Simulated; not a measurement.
## The perfect Ni wire of staggered 4-rings about a central row

Wanted: the relaxed geometry and the bands of the Ni wire of staggered 4-rings about a central row.

Calculated with an electronic-structure code; DFT PBE, plane waves, PAW; relaxation of a wire's period, in the first sound run; inputs show where later runs differ.

## (1) Set-up

The cell holds 10 atoms: 10 Ni. Its edges and angles: a = 10.982 Å, b = 10.982 Å, c = 4.281 Å, α = 90.0°, β = 90.0°, γ = 90.0°. Vacuum lies along a and b. The structure's axis is c.

## (2) Relaxing the period

Band widths follow the bond lengths, so the wire is relaxed first. The atoms and the third cell vector are free; the box across stays fixed as vacuum. Moments are seeded so that a magnetic state can form if it lies lower. A Fermi-Dirac smearing is set since the result may be a metal. The pressure printed is a third of the stress's trace over the whole box, vacuum included; only the stress along the axis is relaxed.

input.yaml reads:

```yaml
crystal:
  lattice:
    - [10.982, 0.0, 0.0]
    - [0.0, 10.982, 0.0]
    - [0.0, 0.0, 4.281107296]
  atoms:
    - { symbol: Ni, position: [0.309597523, 0.49997936, 0.0], spin: 0.8 }
    - { symbol: Ni, position: [0.49997936, 0.690361197, 0.0], spin: 0.8 }
    - { symbol: Ni, position: [0.49997936, 0.309597523, 0.0], spin: 0.8 }
    - { symbol: Ni, position: [0.690361197, 0.49997936, 0.0], spin: 0.8 }
    - { symbol: Ni, position: [0.49997936, 0.49997936, 0.25], spin: 0.8 }
    - { symbol: Ni, position: [0.365359072, 0.634599648, 0.5], spin: 0.8 }
    - { symbol: Ni, position: [0.365359072, 0.365359072, 0.5], spin: 0.8 }
    - { symbol: Ni, position: [0.634599648, 0.634599648, 0.5], spin: 0.8 }
    - { symbol: Ni, position: [0.634599648, 0.365359072, 0.5], spin: 0.8 }
    - { symbol: Ni, position: [0.49997936, 0.49997936, 0.75], spin: 0.8 }
magnetization:
  spin_polarized: true
kpoints:
  mp_grid: { grid: [1, 1, 19] }
scf:
  occupations: { method: fermi_dirac, width: 0.05 }
hamiltonian:
  xc: pbe
relax:
  cell: { fix: [a, b, alpha, beta, gamma] }
  max_steps: 60
```

On the command line:

```sh
> dft run input.yaml --threads 8 --pin off --max-ram 16384MiB --backend cpu --events-out ev --progress --plain --runs-dir out
```

Numbers of over 12 decimals in the logs are rounded to 6 here.

Output:

```text
Engine: dft, x86_64-unknown-linux-gnu
Pseudopotentials: kind: paw
Pseudopotential: Ni, paw, valence charge 18, recommended cutoff 420 eV (normal), Ni.paw
Functional definition: PBE
  parameter kappa = 0.804
  parameter beta = 0.066725
  exchange = pbe_x(kappa = kappa, mu = beta*pi^2/3)
  correlation = pbe_c(beta = beta)
Crystal: 10 atoms, lattice volume = 516.320 Å³
Basis set: ecut = 420 eV, 10071 PW (Γ), exchange–correlation on 150×150×60 points (8 copies of the dense FFT grid, shifted against one another)
Bands: 113, of which v1, the nominal top of the filled ones, is band 90 counted from 1 (89 counted from 0)
Symmetry: 16 space group operations
Space group: P4/mmm (ITA 123), of the structure as read, at distance tolerance 8.0e-5 Å
Magnetic group: BNS 123.339 (UNI 999), of the structure as read, at distance tolerance 8.0e-5 Å
k-points: 10 of 19
Non-local potential: Ni, projectors of the file, l = 0: 3, l = 1: 2, l = 2: 3, l = 3: 1
PAW form: soft (Blöchl's): semilocal exchange-correlation on the pseudo side does not see the compensation charge
PAW one-centre angular grid: Ni, 590 points (default); XC on 64 Gauss nodes
Initial density: superposition of atomic densities (neutral atoms: chi_scale 0, normalization atom)
Starting moments: Σ|m| = 8 μB on 10 of 10 sites
Initial wavefunctions: pseudopotential atomic-orbital guess
Functional: x = pbe(κ = 0.804, μ = 0.219515), c = pbe(β = 0.066725)
SCF iter   1: F=—  HF=-58370.990153 eV  |F-HF|=—  |Δ(HF+E_count)|=         —  Δρ=2.77e-2 (↑2.77e-2 ↓2.54e-2)  dr2=2.34e1  dr2_m=6.26e-1  M=7.934 μB ∫|m|=8.483 μB  β_m=0.30  ethr=3.10e-3  ⟨swp⟩=8.3  Hψ=10890  notcnv=0  defer=29
Mixer restart at iter 1: flushing history
preconditioner: auto → LDOS  [metal: Δε(μ)=0.016 eV  Ē_g=5.632 eV  σ=0.050 eV  W_gap=0.08  n_scr=106 (ndim 8)  ℏωp=16.3 eV  f_vac=0.634  D(μ)=27.06/eV (n_scr^D=244)]
spin=Collinear: LDOS preconditioning applied to the charge; magnetization (m = ρ↑ − ρ↓) channel mixes plain (no charge-response kernel on spin).
SCF iter   2: F=—  HF=-58374.006442 eV  |F-HF|=—  |Δ(HF+E_count)|=    3.02e0  Δρ=1.78e-2 (↑1.78e-2 ↓1.28e-2)  dr2=4.38e0  dr2_m=3.92e-1  M=7.950 μB ∫|m|=8.708 μB  β_m=0.40  ethr=3.10e-3  ⟨swp⟩=2.9  Hψ=3947  notcnv=0  defer=184
SCF iter   3: F=—  HF=-58380.715776 eV  |F-HF|=—  |Δ(HF+E_count)|=    6.71e0  Δρ=8.44e-3 (↑4.67e-3 ↓8.44e-3)  dr2=2.85e-1  dr2_m=1.48e-1  M=7.989 μB ∫|m|=8.964 μB  β_m=0.49  ethr=2.43e-3  ⟨swp⟩=3.0  Hψ=3719  notcnv=0  defer=195
SCF iter   4: F=—  HF=-58382.292439 eV  |F-HF|=—  |Δ(HF+E_count)|=         —  Δρ=5.64e-3 (↑3.89e-3 ↓5.64e-3)  dr2=2.92e-1  dr2_m=3.38e-2  M=7.616 μB ∫|m|=8.761 μB  β_m=0.49  ethr=1.58e-4  ⟨swp⟩=2.8  Hψ=3320  notcnv=0  defer=196
SCF iter   5: F=—  HF=-58383.255866 eV  |F-HF|=—  |Δ(HF+E_count)|=   9.63e-1  Δρ=3.13e-3 (↑9.46e-4 ↓3.13e-3)  dr2=5.36e-2  dr2_m=1.37e-2  M=7.420 μB ∫|m|=8.671 μB  β_m=0.74  ethr=1.58e-4  ⟨swp⟩=3.0  Hψ=3528  notcnv=0  defer=196
SCF iter   6: F=—  HF=-58383.499870 eV  |F-HF|=—  |Δ(HF+E_count)|=   2.44e-1  Δρ=2.82e-3 (↑8.21e-4 ↓2.82e-3)  dr2=2.91e-2  dr2_m=1.11e-2  M=7.221 μB ∫|m|=8.533 μB  β_m=0.87  ethr=2.98e-5  ⟨swp⟩=2.0  Hψ=3752  notcnv=0  defer=205
SCF iter   7: F=—  HF=-58383.517724 eV  |F-HF|=—  |Δ(HF+E_count)|=   1.79e-2  Δρ=2.68e-3 (↑2.05e-3 ↓2.68e-3)  dr2=6.22e-2  dr2_m=1.32e-3  M=7.209 μB ∫|m|=8.534 μB  β_m=0.72  ethr=1.61e-5  ⟨swp⟩=2.2  Hψ=4329  notcnv=0  defer=205
SCF iter   8: F=—  HF=-58383.507301 eV  |F-HF|=—  |Δ(HF+E_count)|=   1.04e-2  Δρ=6.52e-4 (↑2.60e-4 ↓6.52e-4)  dr2=1.43e-3  dr2_m=6.30e-4  M=7.183 μB ∫|m|=8.497 μB  β_m=0.86  ethr=1.61e-5  ⟨swp⟩=2.0  Hψ=3494  notcnv=0  defer=205
SCF iter   9: F=—  HF=-58383.507234 eV  |F-HF|=—  |Δ(HF+E_count)|=   6.64e-5  Δρ=2.05e-4 (↑8.73e-5 ↓2.05e-4)  dr2=2.81e-4  dr2_m=3.86e-5  M=7.179 μB ∫|m|=8.489 μB  β_m=0.93  ethr=7.95e-7  ⟨swp⟩=2.0  Hψ=3550  notcnv=0  defer=205
SCF iter  10: F=—  HF=-58383.507245 eV  |F-HF|=—  |Δ(HF+E_count)|=   1.06e-5  Δρ=7.95e-5 (↑2.75e-5 ↓7.95e-5)  dr2=3.74e-5  dr2_m=6.77e-6  M=7.180 μB ∫|m|=8.488 μB  β_m=0.96  ethr=1.56e-7  ⟨swp⟩=2.0  Hψ=3216  notcnv=0  defer=205
SCF iter  11: F=—  HF=-58383.507241 eV  |F-HF|=—  |Δ(HF+E_count)|=   4.25e-6  Δρ=6.36e-5 (↑1.59e-5 ↓6.36e-5)  dr2=1.74e-5  dr2_m=4.68e-6  M=7.180 μB ∫|m|=8.487 μB  β_m=0.88  ethr=2.08e-8  ⟨swp⟩=2.0  Hψ=3283  notcnv=0  defer=205
SCF iter  12: F=—  HF=-58383.507240 eV  |F-HF|=—  |Δ(HF+E_count)|=   1.13e-6  Δρ=2.16e-5 (↑9.03e-6 ↓2.16e-5)  dr2=2.88e-6  dr2_m=4.81e-7  M=7.180 μB ∫|m|=8.486 μB  β_m=0.94  ethr=9.67e-9  ⟨swp⟩=1.9  Hψ=2620  notcnv=0  defer=205
SCF iter  13: F=—  HF=-58383.507240 eV  |F-HF|=—  |Δ(HF+E_count)|=   3.94e-7  Δρ=1.22e-5 (↑5.16e-6 ↓1.22e-5)  dr2=1.09e-6  dr2_m=9.39e-8  M=7.180 μB ∫|m|=8.486 μB  β_m=0.78  ethr=1.60e-9  ⟨swp⟩=2.1  Hψ=3839  notcnv=0  defer=205
SCF iter  14: F=—  HF=-58383.507240 eV  |F-HF|=—  |Δ(HF+E_count)|=   2.14e-7  Δρ=2.85e-6 (↑8.22e-7 ↓2.85e-6)  dr2=2.58e-8  dr2_m=1.01e-8  M=7.180 μB ∫|m|=8.486 μB  β_m=0.86  ethr=6.07e-10  ⟨swp⟩=2.0  Hψ=3245  notcnv=0  defer=205
SCF iter  15: F=-58383.507240 eV  HF=-58383.507240 eV  |F-HF|=5.38e-8  |Δ(HF+E_count)|=   3.72e-9  Δρ=3.30e-6 (↑3.69e-7 ↓3.30e-6)  dr2=5.77e-8  dr2_m=1.14e-8  M=7.180 μB ∫|m|=8.486 μB  ethr=1.43e-11  ⟨swp⟩=2.5  Hψ=7498  notcnv=0
SCF 1 converged in 15 iterations: F = -58383.507240 eV  dr2 = 5.77e-8
  greatest PAW one-centre occupation: 1.002 electrons in one spin orbital (limit 2), on the Ni atom at site 8 (counted from 0), in its partial waves of l = 1
relax step   1: F+E_penalty+E_count = -58383.50723976 eV  Δ(F+E_penalty+E_count) = +0.000e0 eV  max|allowed force component| = 6.270e-1 eV/Å  Δτ_max = 0.0000 Å  P = -1.154 GPa  Ω = 516.320 Å³  fix = [a, b, alpha, beta, gamma]  reactions: a -1.594, b -1.594 GPa  (15 SCF iters, dr2 threshold 1.00e-7 eV, accepted)
Crystal: 10 atoms, lattice volume = 519.332 Å³
Basis set: ecut = 420 eV, 10175 PW (Γ), exchange–correlation on 150×150×60 points (8 copies of the dense FFT grid, shifted against one another)
Initial density: handed on by an earlier stage of this run
Starting moments: Σ|m| = 8 μB on 10 of 10 sites; this step starts from the density that it was given
Initial wavefunctions: those handed on with the density
iter 1 solved again at ethr=5.26e-5 eV; its pass at ethr=3.10e-3 eV (dr2=9.48e-2 eV) is discarded
SCF iter   1: F=—  HF=-58383.646654 eV  |F-HF|=—  |Δ(HF+E_count)|=         —  Δρ=3.78e-3 (↑1.89e-3 ↓3.78e-3)  dr2=9.93e-2  dr2_m=9.70e-3  M=7.272 μB ∫|m|=8.562 μB  β_m=0.30  ethr=5.26e-5  ⟨swp⟩=3.4  Hψ=10599  notcnv=0
[...]
Initial wavefunctions: pseudopotential atomic-orbital guess (no wavefunctions were taken with the density)
iter 1 solved again at ethr=1.95e-6 eV; its pass at ethr=3.10e-3 eV (dr2=3.51e-3 eV) is discarded
SCF iter   1: F=—  HF=-58383.681671 eV  |F-HF|=—  |Δ(HF+E_count)|=         —  Δρ=2.06e-4 (↑1.97e-4 ↓2.06e-4)  dr2=3.31e-5  dr2_m=5.92e-6  M=7.327 μB ∫|m|=8.587 μB  β_m=0.65  ethr=1.95e-6  ⟨swp⟩=3.2  Hψ=15512  notcnv=0
preconditioner: auto → LDOS  [metal: Δε(μ)=0.013 eV  Ē_g=5.276 eV  σ=0.050 eV  W_gap=0.06  n_scr=22 (ndim 8)  ℏωp=16.2 eV  f_vac=0.673  D(μ)=18.11/eV (n_scr^D=134)]
spin=Collinear: LDOS preconditioning applied to the charge; magnetization (m = ρ↑ − ρ↓) channel mixes plain (no charge-response kernel on spin).
SCF iter   2: F=—  HF=-58383.705587 eV  |F-HF|=—  |Δ(HF+E_count)|=   2.39e-2  Δρ=7.22e-5 (↑7.06e-5 ↓7.22e-5)  dr2=7.38e-6  dr2_m=1.04e-6  M=7.328 μB ∫|m|=8.588 μB  β_m=0.51  ethr=1.84e-8  ⟨swp⟩=3.1  Hψ=4700  notcnv=0
SCF iter   3: F=—  HF=-58383.709481 eV  |F-HF|=—  |Δ(HF+E_count)|=   3.89e-3  Δρ=3.61e-5 (↑3.58e-5 ↓3.61e-5)  dr2=2.72e-6  dr2_m=3.10e-7  M=7.328 μB ∫|m|=8.588 μB  β_m=0.69  ethr=4.10e-9  ⟨swp⟩=3.0  Hψ=4486  notcnv=0
SCF iter   4: F=—  HF=-58383.710847 eV  |F-HF|=—  |Δ(HF+E_count)|=   1.37e-3  Δρ=1.65e-5 (↑1.38e-5 ↓1.65e-5)  dr2=2.72e-6  dr2_m=2.81e-8  M=7.329 μB ∫|m|=8.589 μB  β_m=0.58  ethr=1.51e-9  ⟨swp⟩=3.3  Hψ=5580  notcnv=0
SCF iter   5: F=—  HF=-58383.710967 eV  |F-HF|=—  |Δ(HF+E_count)|=   1.20e-4  Δρ=3.43e-6 (↑3.43e-6 ↓3.08e-6)  dr2=1.21e-7  dr2_m=7.16e-9  M=7.329 μB ∫|m|=8.589 μB  β_m=0.59  ethr=1.51e-9  ⟨swp⟩=3.0  Hψ=4879  notcnv=0
SCF iter   6: F=—  HF=-58383.710988 eV  |F-HF|=—  |Δ(HF+E_count)|=   2.07e-5  Δρ=1.30e-6 (↑7.05e-7 ↓1.30e-6)  dr2=1.28e-8  dr2_m=2.23e-9  M=7.329 μB ∫|m|=8.589 μB  β_m=0.65  ethr=6.72e-11  ⟨swp⟩=3.1  Hψ=4425  notcnv=0
SCF iter   7: F=—  HF=-58383.710988 eV  |F-HF|=—  |Δ(HF+E_count)|=   1.22e-7  Δρ=5.40e-7 (↑3.02e-7 ↓5.40e-7)  dr2=9.12e-10  dr2_m=6.46e-10  M=7.329 μB ∫|m|=8.589 μB  β_m=0.81  ethr=7.08e-12  ⟨swp⟩=3.0  Hψ=4025  notcnv=0
SCF iter   8: F=—  HF=-58383.711005 eV  |F-HF|=—  |Δ(HF+E_count)|=   1.71e-5  Δρ=1.52e-6 (↑1.36e-6 ↓1.52e-6)  dr2=2.13e-8  dr2_m=5.81e-9  M=7.329 μB ∫|m|=8.588 μB  β_m=0.81  ethr=1.00e-12  ⟨swp⟩=6.1  Hψ=8562  notcnv=0
SCF iter   9: F=—  HF=-58383.711005 eV  |F-HF|=—  |Δ(HF+E_count)|=   2.36e-8  Δρ=1.37e-6 (↑1.23e-6 ↓1.37e-6)  dr2=1.56e-8  dr2_m=4.91e-9  M=7.329 μB ∫|m|=8.588 μB  β_m=0.91  ethr=1.00e-12  ⟨swp⟩=2.0  Hψ=3260  notcnv=0
SCF iter  10: F=—  HF=-58383.711005 eV  |F-HF|=—  |Δ(HF+E_count)|=   3.85e-8  Δρ=5.36e-7 (↑5.36e-7 ↓4.64e-7)  dr2=2.73e-9  dr2_m=3.77e-10  M=7.329 μB ∫|m|=8.588 μB  β_m=0.84  ethr=1.00e-12  ⟨swp⟩=3.2  Hψ=5178  notcnv=0
SCF iter  11: F=—  HF=-58383.711005 eV  |F-HF|=—  |Δ(HF+E_count)|=   3.42e-8  Δρ=2.29e-7 (↑1.50e-7 ↓2.29e-7)  dr2=1.90e-10  dr2_m=1.38e-10  M=7.329 μB ∫|m|=8.588 μB  β_m=0.92  ethr=1.00e-12  ⟨swp⟩=3.3  Hψ=4450  notcnv=0
SCF iter  12: F=—  HF=-58383.711005 eV  |F-HF|=—  |Δ(HF+E_count)|=   1.27e-9  Δρ=2.27e-7 (↑1.54e-7 ↓2.27e-7)  dr2=3.69e-10  dr2_m=1.03e-10  M=7.329 μB ∫|m|=8.588 μB  β_m=0.96  ethr=1.00e-12  ⟨swp⟩=2.0  Hψ=3287  notcnv=0
SCF iter  13: F=—  HF=-58383.711005 eV  |F-HF|=—  |Δ(HF+E_count)|=  9.02e-10  Δρ=1.55e-7 (↑1.20e-7 ↓1.55e-7)  dr2=2.79e-10  dr2_m=5.36e-11  M=7.329 μB ∫|m|=8.588 μB  β_m=0.88  ethr=1.00e-12  ⟨swp⟩=1.9  Hψ=2692  notcnv=0
SCF iter  14: F=—  HF=-58383.711005 eV  |F-HF|=—  |Δ(HF+E_count)|=  2.91e-10  Δρ=9.34e-8 (↑9.34e-8 ↓7.00e-8)  dr2=6.27e-11  dr2_m=1.81e-11  M=7.329 μB ∫|m|=8.588 μB  β_m=0.75  ethr=1.00e-12  ⟨swp⟩=1.9  Hψ=2403  notcnv=0
SCF iter  15: F=-58383.711005 eV  HF=-58383.711005 eV  |F-HF|=7.28e-11  |Δ(HF+E_count)|=  2.91e-10  Δρ=7.88e-8 (↑3.61e-8 ↓7.88e-8)  dr2=2.81e-11  dr2_m=1.12e-11  M=7.329 μB ∫|m|=8.588 μB  ethr=1.00e-12  ⟨swp⟩=3.0  Hψ=7252  notcnv=0
SCF 5 converged in 15 iterations: F = -58383.711005 eV  dr2 = 2.81e-11
relax step   5: F+E_penalty+E_count = -58383.71100544 eV  Δ(F+E_penalty+E_count) = -1.264e-3 eV  max|allowed force component| = 1.508e-3 eV/Å  Δτ_max = 0.0000 Å  P = +0.027 GPa  Ω = 528.591 Å³  fix = [a, b, alpha, beta, gamma]  reactions: a +0.029, b +0.029 GPa  stress off target by 2.29e-2 GPa on what of the cell is left free  SCF on the basis re-selected at this cell (its energy is not comparable with the rows above)  (15 SCF iters)
basis re-selected at this cell: Δ(F+E_penalty+E_count) = -1.264e-3 eV, ΔP = -0.001 GPa vs the last step (what re-selecting the basis moved, of the pressure what is left beyond the Pulay correction that the steps carried, after the strain that the cell walked since its last selection, with what the two solves' SCF thresholds leave and, on support functions, any second-order correction that the steps lacked; it is no m [...]
SCF converged after 15 iterations
Magnetization: 7.3287 μB (93.6644 up, 86.3356 down)
Absolute magnetization: 8.5951 μB (∫|ρ↑−ρ↓|, with the PAW one-centre terms)
Spin contamination: 0.1607 ħ² per cell (⟨S²⟩ above its minimum at these occupations)
Per-site moments (μB) at R_I (Å): [(0.757286, 0.943792), (0.757286, 0.943792), (0.757286, 0.943792), (0.757286, 0.943792), (0.851335, 0.903783), (0.758350, 0.943833), (0.758350, 0.943833), (0.758350, 0.943833), (0.758350, 0.943833), (0.851335, 0.903783)]
Free energy (F): -58383.711005 eV
Harris-Foulkes:  -58383.711005 eV  (|F-HF|=7.28e-11)
Internal energy: -58383.557185 eV  (E = F + TS)
E sigma→0 (E₀):  -58383.634095 eV
Entropy (-TS):   -0.153820 eV (-15.382 meV/atom)
Fermi energy:    0.563117 eV
--- Per-component energies (eV) ---
  E_band       = -5952.961042
  E_kinetic    = 2819.737260
  E_local      = -135023.034071  (includes V_loc(G=0)·N_el)
  E_nonlocal   = 6417.005685
  E_hartree    = 63119.807463
  E_xc         = -827.456944
  E_vxc        = -1064.947696  (∫ρ·V_xc dr)
  E_paw        = -16346.324160  (= ΣΔE_a)
  E_vpaw       = -5341.343727  (= ΣTr[D̂ρ^β])
  E_aug_tail   = 0.004857  (compensation charges beyond the density's cutoff)
  E_ewald      = 21456.702724
  E_smearing   = -0.153820  (= −TS)
  E_closure    = -0.000000  (closes the sum)
  Σ components = -58383.711005   (vs F -58383.711005, Δ=0.00e0)
--- Forces (eV/Å), atoms counted from 1 ---
  atom   1  Ni     0.00150798    -0.00000000     0.00000000
  atom   2  Ni    -0.00000000    -0.00150798     0.00000000
  atom   3  Ni    -0.00000000     0.00150798     0.00000000
  atom   4  Ni    -0.00150798    -0.00000000     0.00000000
  atom   5  Ni     0.00000000    -0.00000000    -0.00119207
  atom   6  Ni     0.00079504    -0.00079504     0.00000000
  atom   7  Ni     0.00079504     0.00079504     0.00000000
  atom   8  Ni    -0.00079504    -0.00079504     0.00000000
  atom   9  Ni    -0.00079504     0.00079504     0.00000000
  atom  10  Ni     0.00000000    -0.00000000     0.00119207
  max |Σ_I F_I| component: 3.25e-19 eV/Å
--- Stress (GPa, compression-positive) ---
        0.028928       0.000000       0.000000
        0.000000       0.028928       0.000000
        0.000000       0.000000       0.022901
  P = ⅓ Tr σ = 0.0269 GPa (0.269 kbar)
--- Relaxed structure (4 steps of the walk, 4 accepted, 1 SCFs on fresh bases) ---
  F+E_penalty+E_count = -58383.71100544 eV   max|allowed force component| = 1.508e-3 eV/Å   (the final SCF, on the basis selected at the relaxed cell)
  cell:  # Å, volume = 528.5910 Å³
    - [10.982, 0.0, 0.0]
    - [0.0, 10.982, 0.0]
    - [0.0, 0.0, 4.382853]
  atoms:
    - { symbol: Ni, position: [0.317096, 0.49997936, 0] }
    - { symbol: Ni, position: [0.49997936, 0.682863, 0] }
    - { symbol: Ni, position: [0.49997936, 0.317096, 0] }
    - { symbol: Ni, position: [0.682863, 0.49997936, 0] }
    - { symbol: Ni, position: [0.49997936, 0.49997936, 0.250050] }
    - { symbol: Ni, position: [0.370638, 0.629320, 0.5] }
    - { symbol: Ni, position: [0.370638, 0.370638, 0.5] }
    - { symbol: Ni, position: [0.629320, 0.629320, 0.5] }
    - { symbol: Ni, position: [0.629320, 0.370638, 0.5] }
    - { symbol: Ni, position: [0.49997936, 0.49997936, 0.749950] }
```

Run time: 28 s. Hardware: 8 threads of AMD EPYC 9R45, shared host; peak memory 2.9 GiB; 3.5 min of CPU time.

The steps of the relaxation:

```
step  energy less that of the first step (eV)  largest force component (eV/Å)  pressure (GPa)  volume (Å³)
   1                                   0.0000                          0.6270           -1.15       516.32
   2                                  -0.1325                          0.3577           -0.57       519.33
   3                                  -0.2006                          0.0702            0.21       527.78
   4                                  -0.2025                          0.0013            0.03       528.59
  5*                                  -0.2038                          0.0015            0.03       528.59
```

Relaxation steps marked * repeat the geometry before them on a plane-wave basis chosen anew for their cell, so energy and pressure can jump there.

Forces are held to the 16 operations that the run works with; a distortion that breaks them can't arise in this run.

```
cell as run  before  after  change
      c (Å)   4.281  4.383  +2.4 %
```

The atoms that moved most (Å, along periodic axes as changes of fractional coordinates times the final cell, across vacuum about the mean position):

```
atom      dx      dy     dz  length
 Ni2   0.000  -0.082  0.000   0.082
 Ni4  -0.082   0.000  0.000   0.082
 Ni1   0.082   0.000  0.000   0.082
 Ni3   0.000   0.082  0.000   0.082
 Ni6   0.058  -0.058  0.000   0.082
 Ni7   0.058   0.058  0.000   0.082
 Ni8  -0.058  -0.058  0.000   0.082
 Ni9  -0.058   0.058  0.000   0.082
```

Numbers from this step:

| Property | Result |
| --- | --- |
| energy at zero smearing | -58383.6341 eV |
| total moment | 7.329 μB |
| absolute moment | 8.595 μB |
| cell length along the wire | 4.383 Å |

Site moment by atom:

```
atom  site moment (μB)
 Ni1             0.757
 Ni2             0.757
 Ni3             0.757
 Ni4             0.757
 Ni5             0.851
 Ni6             0.758
 Ni7             0.758
 Ni8             0.758
 Ni9             0.758
Ni10             0.851
```

The cell's length comes to 4.383 Å with an absolute moment of 8.60 μB a cell.

[end of part 1 of 4]

[Logs are printed without paths, hosts, clocks, repeated set-up lines and the standing remarks that a program may print on its own settings, such as how far it seeks lower states.]

[Hosts, paths, dates, database ids (printed as entryN), source tags and the programs' standing remarks are cut or masked in the printed files.]
